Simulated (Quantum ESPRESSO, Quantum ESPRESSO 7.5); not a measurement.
**1T-ZrSe2, 1 layer: parallel layout and speed**

Which layout of ranks, pools and threads suits 1T-ZrSe2, 1 layer? The physics should not care; the clock does.

Method: plane-wave DFT, PBE, SG15 norm-conserving pseudopotentials, in Quantum ESPRESSO 7.5.

**1. Starting point**

The cell holds 3 atoms: 2 Se and 1 Zr. Cell: a = 3.800 Å, b = 3.800 Å, c = 20.463 Å, α = 90.0°, β = 90.0°, γ = 120.0°. It derives from ZrSe2. Vacuum lies along c.

**2. Self-consistent run: 4 ranks, 4 pools, 1 thread a rank**

The first run is the reference of the series.

Input file c0.in:

```
&control
  prefix = 'c0'
  outdir = './out'
  pseudo_dir = './pseudo'
  calculation = 'scf'
  tprnfor = .true.
/
&system
  ibrav = 0
  nat = 3
  ntyp = 2
  ecutwfc = 60
  ecutrho = 240
  occupations = 'smearing'
  smearing = 'fd'
  degauss = 0.004
  assume_isolated = 'esm'
  esm_bc = 'bc1'
/
&electrons
  conv_thr = 1e-07
  mixing_beta = 0.4
  electron_maxstep = 120
  mixing_mode = 'local-TF'
/
ATOMIC_SPECIES
  Se  78.9710  Se_ONCV_PBE-1.2.upf
  Zr  91.2240  Zr_ONCV_PBE-1.2.upf
CELL_PARAMETERS angstrom
  3.80000000000000 0.00000000000000 0.00000000000000
  -1.90000000000000 3.29089653438087 0.00000000000000
  0.00000000000000 0.00000000000000 20.46334616616166
ATOMIC_POSITIONS crystal
  Se  0.666666666667 0.333333333333 -0.084623163241
  Zr  0.000000000000 0.000000000000 0.000000000000
  Se  0.333333333333 0.666666666667 0.084623163241
K_POINTS automatic
  6 6 1 0 0 0
```

Run with:

```sh
> OMP_NUM_THREADS=1 mpirun -n 4 pw.x -nk 4 -in c0.in > c0.out
```

Log:

```text
Program PWSCF v.7.5 starts
[citation notice left out]

     Parallel version (MPI & OpenMP), running on       4 processor cores
     Number of MPI processes:                 4
     Threads/MPI process:                     1

     MPI processes distributed on     1 nodes
[...]
Current dimensions of program PWSCF are:
     Max number of different atomic species (ntypx) = 10
     Max number of k-points (npk) =  40000
     Max angular momentum in pseudopotentials (lmaxx) =  4
     Message from routine setup:
     using ibrav=0 with symmetry is DISCOURAGED, use correct ibrav instead

     K-points division:     npool     =       4
     Subspace diagonalization in iterative solution of the eigenvalue problem:
     a serial algorithm will be used

     G-vector sticks info
     --------------------
     sticks:   dense  smooth     PW     G-vecs:    dense   smooth      PW
     Sum         847     847    253               108449   108449   16963

     Using Slab Decomposition

     bravais-lattice index     =            0
     lattice parameter (alat)  =       7.1810  a.u.
     unit-cell volume          =    1726.9155 (a.u.)^3
     number of atoms/cell      =            3
     number of atomic types    =            2
     number of electrons       =        24.00
     number of Kohn-Sham states=           16
     kinetic-energy cutoff     =      60.0000  Ry
     charge density cutoff     =     240.0000  Ry
     scf convergence threshold =      1.0E-07
     mixing beta               =       0.4000
     number of iterations used =            8  local-TF  mixing
     Exchange-correlation= PBE
                           (   1   4   3   4   0   0   0)

     Effective Screening Medium Method
     =================================
     Boundary Conditions: Vacuum-Slab-Vacuum
     total charge in unit cell        =   0.0000
     grid points for fit at edges     =        4

     celldm(1)=   7.180959  celldm(2)=   0.000000  celldm(3)=   0.000000
     celldm(4)=   0.000000  celldm(5)=   0.000000  celldm(6)=   0.000000

     crystal axes: (cart. coord. in units of alat)
               a(1) = (   1.000000   0.000000   0.000000 )
               a(2) = (  -0.500000   0.866025   0.000000 )
               a(3) = (   0.000000   0.000000   5.385091 )

     reciprocal axes: (cart. coord. in units 2 pi/alat)
               b(1) = (  1.000000  0.577350 -0.000000 )
               b(2) = (  0.000000  1.154701  0.000000 )
               b(3) = (  0.000000 -0.000000  0.185698 )

     PseudoPot. # 1 for Se read from file:
     ./pseudo/Se_ONCV_PBE-1.2.upf
     Pseudo is Norm-conserving, Zval =  6.0
     Generated using ONCVPSP code by D. R. Hamann
     Using radial grid of  602 points,  6 beta functions with:
                l(1) =   0
                l(2) =   0
                l(3) =   1
                l(4) =   1
                l(5) =   2
                l(6) =   2

     PseudoPot. # 2 for Zr read from file:
     ./pseudo/Zr_ONCV_PBE-1.2.upf
     Pseudo is Norm-conserving, Zval = 12.0
     Generated using ONCVPSP code by D. R. Hamann
     Using radial grid of  602 points,  6 beta functions with:
                l(1) =   0
                l(2) =   0
                l(3) =   1
                l(4) =   1
                l(5) =   2
                l(6) =   2

     atomic species   valence    mass     pseudopotential
     Se                6.00    78.97100     Se( 1.00)
     Zr               12.00    91.22400     Zr( 1.00)

     12 Sym. Ops., with inversion, found

   Cartesian axes

     site n.     atom                  positions (alat units)
         1        Se     tau(   1) = (   0.5000000   0.2886751  -0.4557034  )
         2        Zr     tau(   2) = (   0.0000000   0.0000000   0.0000000  )
         3        Se     tau(   3) = (  -0.0000000   0.5773503   0.4557034  )

     number of k points=     7  Fermi-Dirac smearing, width (Ry)=  0.0040
                       cart. coord. in units 2pi/alat
        k(    1) = (   0.0000000   0.0000000   0.0000000), wk =   0.0555556
        k(    2) = (   0.0000000   0.1924501   0.0000000), wk =   0.3333333
        k(    3) = (   0.0000000   0.3849002   0.0000000), wk =   0.3333333
        k(    4) = (   0.0000000  -0.5773503   0.0000000), wk =   0.1666667
        k(    5) = (   0.1666667   0.2886751   0.0000000), wk =   0.3333333
        k(    6) = (   0.1666667   0.4811252   0.0000000), wk =   0.6666667
        k(    7) = (   0.3333333   0.5773503   0.0000000), wk =   0.1111111

     Dense  grid:   108449 G-vectors     FFT dimensions: (  36,  36, 192)

     Estimated max dynamical RAM per process >     135.65 MB

     Estimated total dynamical RAM >     463.17 MB

     Initial potential from superposition of free atoms

     starting charge      23.8114, renormalised to      24.0000

     negative rho (up, down):  2.833E-04 0.000E+00
     Starting wfcs are random

     total cpu time spent up to now is        1.5 secs

     per-process dynamical memory:    74.9 Mb

     Self-consistent Calculation

     iteration #  1     ecut=    60.00 Ry     beta= 0.40
     Davidson diagonalization with overlap
     ethr =  1.00E-02,  avg # of iterations = 36.4

     negative rho (up, down):  3.574E-04 0.000E+00

     total cpu time spent up to now is        4.3 secs

     total energy              =    -132.60571249 Ry
     estimated scf accuracy    <       0.32058858 Ry

     iteration #  2     ecut=    60.00 Ry     beta= 0.40
[...]
negative rho (up, down):  1.097E-03 0.000E+00

[...]
total energy              =    -132.88026801 Ry
     estimated scf accuracy    <       0.13770874 Ry

     iteration #  3     ecut=    60.00 Ry     beta= 0.40
[...]
c_bands:  1 eigenvalues not converged
[...]
negative rho (up, down):  4.311E-05 0.000E+00

[...]
total energy              =    -132.95267851 Ry
     estimated scf accuracy    <       0.00699880 Ry

     iteration #  4     ecut=    60.00 Ry     beta= 0.40
[...]
c_bands:  1 eigenvalues not converged
[...]
total energy              =    -132.97446122 Ry
     estimated scf accuracy    <       0.01582236 Ry

     iteration #  5     ecut=    60.00 Ry     beta= 0.40
[...]
negative rho (up, down):  1.552E-06 0.000E+00

[...]
total energy              =    -132.97667180 Ry
     estimated scf accuracy    <       0.01060109 Ry

     iteration #  6     ecut=    60.00 Ry     beta= 0.40
[...]
negative rho (up, down):  4.192E-06 0.000E+00

[...]
total energy              =    -132.97781364 Ry
     estimated scf accuracy    <       0.00311119 Ry

     iteration #  7     ecut=    60.00 Ry     beta= 0.40
[...]
total energy              =    -132.97749235 Ry
     estimated scf accuracy    <       0.00609582 Ry

     iteration #  8     ecut=    60.00 Ry     beta= 0.40
[...]
total energy              =    -132.97682190 Ry
     estimated scf accuracy    <       0.00340899 Ry

     iteration #  9     ecut=    60.00 Ry     beta= 0.40
[...]
total energy              =    -132.97707320 Ry
     estimated scf accuracy    <       0.00096134 Ry

     iteration # 10     ecut=    60.00 Ry     beta= 0.40
[...]
c_bands:  1 eigenvalues not converged
[...]
negative rho (up, down):  5.780E-06 0.000E+00

[...]
total energy              =    -132.97711719 Ry
     estimated scf accuracy    <       0.00075256 Ry

     iteration # 11     ecut=    60.00 Ry     beta= 0.40
[...]
c_bands:  1 eigenvalues not converged
[...]
negative rho (up, down):  6.243E-05 0.000E+00

[...]
total energy              =    -132.97818306 Ry
     estimated scf accuracy    <       0.00207888 Ry

     iteration # 12     ecut=    60.00 Ry     beta= 0.40
[...]
negative rho (up, down):  9.494E-05 0.000E+00

[...]
total energy              =    -132.97860649 Ry
     estimated scf accuracy    <       0.00323438 Ry

     iteration # 13     ecut=    60.00 Ry     beta= 0.40
[...]
negative rho (up, down):  3.372E-05 0.000E+00

[...]
total energy              =    -132.97848134 Ry
     estimated scf accuracy    <       0.00364891 Ry

     iteration # 14     ecut=    60.00 Ry     beta= 0.40
[...]
negative rho (up, down):  1.141E-04 0.000E+00

[...]
total energy              =    -132.97807482 Ry
     estimated scf accuracy    <       0.00314388 Ry

[...]
iteration # 30     ecut=    60.00 Ry     beta= 0.40
[...]
negative rho (up, down):  6.955E-05 0.000E+00

[...]
total energy              =    -132.97708340 Ry
     estimated scf accuracy    <       0.00005419 Ry

     iteration # 31     ecut=    60.00 Ry     beta= 0.40
[...]
negative rho (up, down):  3.673E-05 0.000E+00

[...]
total energy              =    -132.97707700 Ry
     estimated scf accuracy    <       0.00001264 Ry

     iteration # 32     ecut=    60.00 Ry     beta= 0.40
[...]
negative rho (up, down):  2.396E-05 0.000E+00

[...]
total energy              =    -132.97709100 Ry
     estimated scf accuracy    <       0.00001282 Ry

     iteration # 33     ecut=    60.00 Ry     beta= 0.40
[...]
negative rho (up, down):  1.852E-05 0.000E+00

[...]
total energy              =    -132.97708898 Ry
     estimated scf accuracy    <       0.00000802 Ry

     iteration # 34     ecut=    60.00 Ry     beta= 0.40
[...]
negative rho (up, down):  9.788E-08 0.000E+00

[...]
total energy              =    -132.97708823 Ry
     estimated scf accuracy    <       0.00000232 Ry

     iteration # 35     ecut=    60.00 Ry     beta= 0.40
[...]
negative rho (up, down):  7.026E-08 0.000E+00

[...]
total energy              =    -132.97708562 Ry
     estimated scf accuracy    <       0.00002962 Ry

     iteration # 36     ecut=    60.00 Ry     beta= 0.40
[...]
negative rho (up, down):  6.212E-08 0.000E+00

[...]
total energy              =    -132.97708725 Ry
     estimated scf accuracy    <       0.00000283 Ry

     iteration # 37     ecut=    60.00 Ry     beta= 0.40
[...]
End of self-consistent calculation

          k = 0.0000 0.0000 0.0000 ( 13589 PWs)   bands (ev):

   -55.2886 -33.2424 -33.1774 -33.1774 -18.2446 -17.6280  -9.5121  -7.5332
    -7.5332  -6.8573  -5.4555  -5.4555  -4.4274  -4.4273  -4.2934  -1.7157

          k = 0.0000 0.1925 0.0000 ( 13533 PWs)   bands (ev):

   -55.2860 -33.2340 -33.2158 -33.1861 -18.0423 -17.5799  -9.1886  -8.2194
    -7.4609  -7.0131  -6.4694  -6.0515  -4.6171  -3.8020  -3.7431  -2.3594

          k = 0.0000 0.3849 0.0000 ( 13528 PWs)   bands (ev):

   -55.2807 -33.2921 -33.2167 -33.2034 -17.6334 -17.4404  -9.1300  -8.6366
    -8.1697  -7.5279  -6.9135  -6.4093  -5.1169  -3.2517  -3.1209  -1.6999

          k = 0.0000-0.5774 0.0000 ( 13580 PWs)   bands (ev):

   -55.2781 -33.3296 -33.2120 -33.2081 -17.5102 -17.2571  -9.7486  -8.6268
    -8.1066  -7.6579  -7.1293  -6.4162  -5.3266  -3.0096  -2.6300  -1.4141

          k = 0.1667 0.2887 0.0000 ( 13541 PWs)   bands (ev):

   -55.2820 -33.2657 -33.2217 -33.2060 -17.7192 -17.5001  -8.7638  -8.6003
    -8.1590  -7.3418  -7.1807  -6.5248  -4.3198  -4.0223  -3.0235  -2.1820

          k = 0.1667 0.4811 0.0000 ( 13573 PWs)   bands (ev):

   -55.2781 -33.3098 -33.2322 -33.2082 -17.4506 -17.3241  -9.3388  -8.6795
    -7.9376  -7.8340  -7.4625  -7.1094  -4.4581  -3.4020  -2.7870  -1.9670

[...]
the Fermi energy is    -5.4073 ev

!    total energy              =    -132.97708709 Ry
     estimated scf accuracy    <       0.00000003 Ry
     smearing contrib. (-TS)   =      -0.00062831 Ry
     internal energy E=F+TS    =    -132.97645877 Ry

     The total energy is F=E-TS. E is the sum of the following terms:
     one-electron contribution =     442.28786214 Ry
     hartree contribution      =    -225.61357360 Ry
     xc contribution           =     -19.92511523 Ry
     ewald contribution        =    -329.72563209 Ry

     convergence has been achieved in  37 iterations

     Forces acting on atoms (cartesian axes, Ry/au):

     atom    1 type  1   force =     0.00000000   -0.00000000    0.05054575
     atom    2 type  2   force =    -0.00000000    0.00000000    0.00000000
     atom    3 type  1   force =     0.00000000    0.00000000   -0.05054575

     Total force =     0.071482     Total SCF correction =     0.000334

[...]
=------------------------------------------------------------------------------=
   JOB DONE.
=------------------------------------------------------------------------------=
[...]
```

It took 30 s on 4 MPI ranks of AMD EPYC 9R45, shared host; peak memory 0.54 GiB; 2 min of CPU time.

This step gave:

* free energy: -1809.2454 eV
* energy at zero smearing: -1809.2412 eV
* Fermi energy: -5.407 eV
* valence top, on the run's zero: -5.456 eV
* conduction bottom, on the run's zero: -5.327 eV
* gap by band count: 0.1289 eV
* vacuum line at the lower end of the cell, over the valence top: 5.456 eV
* vacuum line at the upper end of the cell, over the valence top: 5.456 eV

Electrostatic potential energy of an electron; zero at the highest filled level of the SCF mesh. Potential energy, planar mean against z:

```
z (Å)  potential energy, planar mean (eV)
-10.0                                5.46
 -9.5                                5.46
 -9.0                                5.46
 -8.5                                5.46
 -8.0                                5.46
 -7.5                                5.46
 -7.0                                5.46
 -6.5                                5.46
 -6.0                                5.46
 -5.5                                5.46
 -5.0                                5.45
 -4.5                                5.45
 -4.0                                5.41
 -3.5                                5.26
 -3.0                                4.58
 -2.5                                1.41
 -2.0                               -8.67
 -1.5                               -10.4
 -1.0                               -3.36
 -0.5                               -9.15
  0.0                               -19.4
  0.5                               -9.15
  1.0                               -3.36
  1.5                               -10.4
  2.0                               -8.67
  2.5                                1.41
  3.0                                4.58
  3.5                                5.26
  4.0                                5.41
  4.5                                5.45
  5.0                                5.45
  5.5                                5.46
  6.0                                5.46
  6.5                                5.46
  7.0                                5.46
  7.5                                5.46
  8.0                                5.46
  8.5                                5.46
  9.0                                5.46
  9.5                                5.46
 10.0                                5.46
```

The program's own clock; routines nest. Time by routine:

```
  routine  wall time (s)  calls
    PWSCF          29.09      1
electrons          27.46      1
  c_bands          12.22     37
  mix_rho          11.43     37
  cegterg          10.08     77
    h_psi           8.49    493
 vloc_psi           6.67    493
     fftw           6.61  10190
     ffts           4.46   4245
 v_of_rho           1.82     38
 init_run           1.49      1
 sum_band           1.45     37
      fft           0.98    381
   calbec           0.95    501
```

The vacuum levels are read from the outermost 0.7 Å of the cell on either side.

The run needed 37 iterations to bring the estimated error under 1e-07 Ry; the largest force on any atom, held or free, is 1.30 eV/Å.

Inside the slab this potential holds the local part of the pseudopotentials, which can be repulsive at the nuclei; only its value in the vacuum has a meaning of its own.

(Continued in part 2 of 3.)

[Logs are printed without paths, hosts, clocks, repeated set-up lines and the standing remarks that a program may print on its own settings, such as how far it seeks lower states.]

[Hosts, paths, dates, database ids (printed as entryN), source tags and the programs' standing remarks are cut or masked in the printed files.]

[Maps of the electrostatic potential energy from the unnamed code leave out the sawtooth potential of an applied field or a dipole correction, so their vacuum need not be flat; planar profiles and work functions include it.]
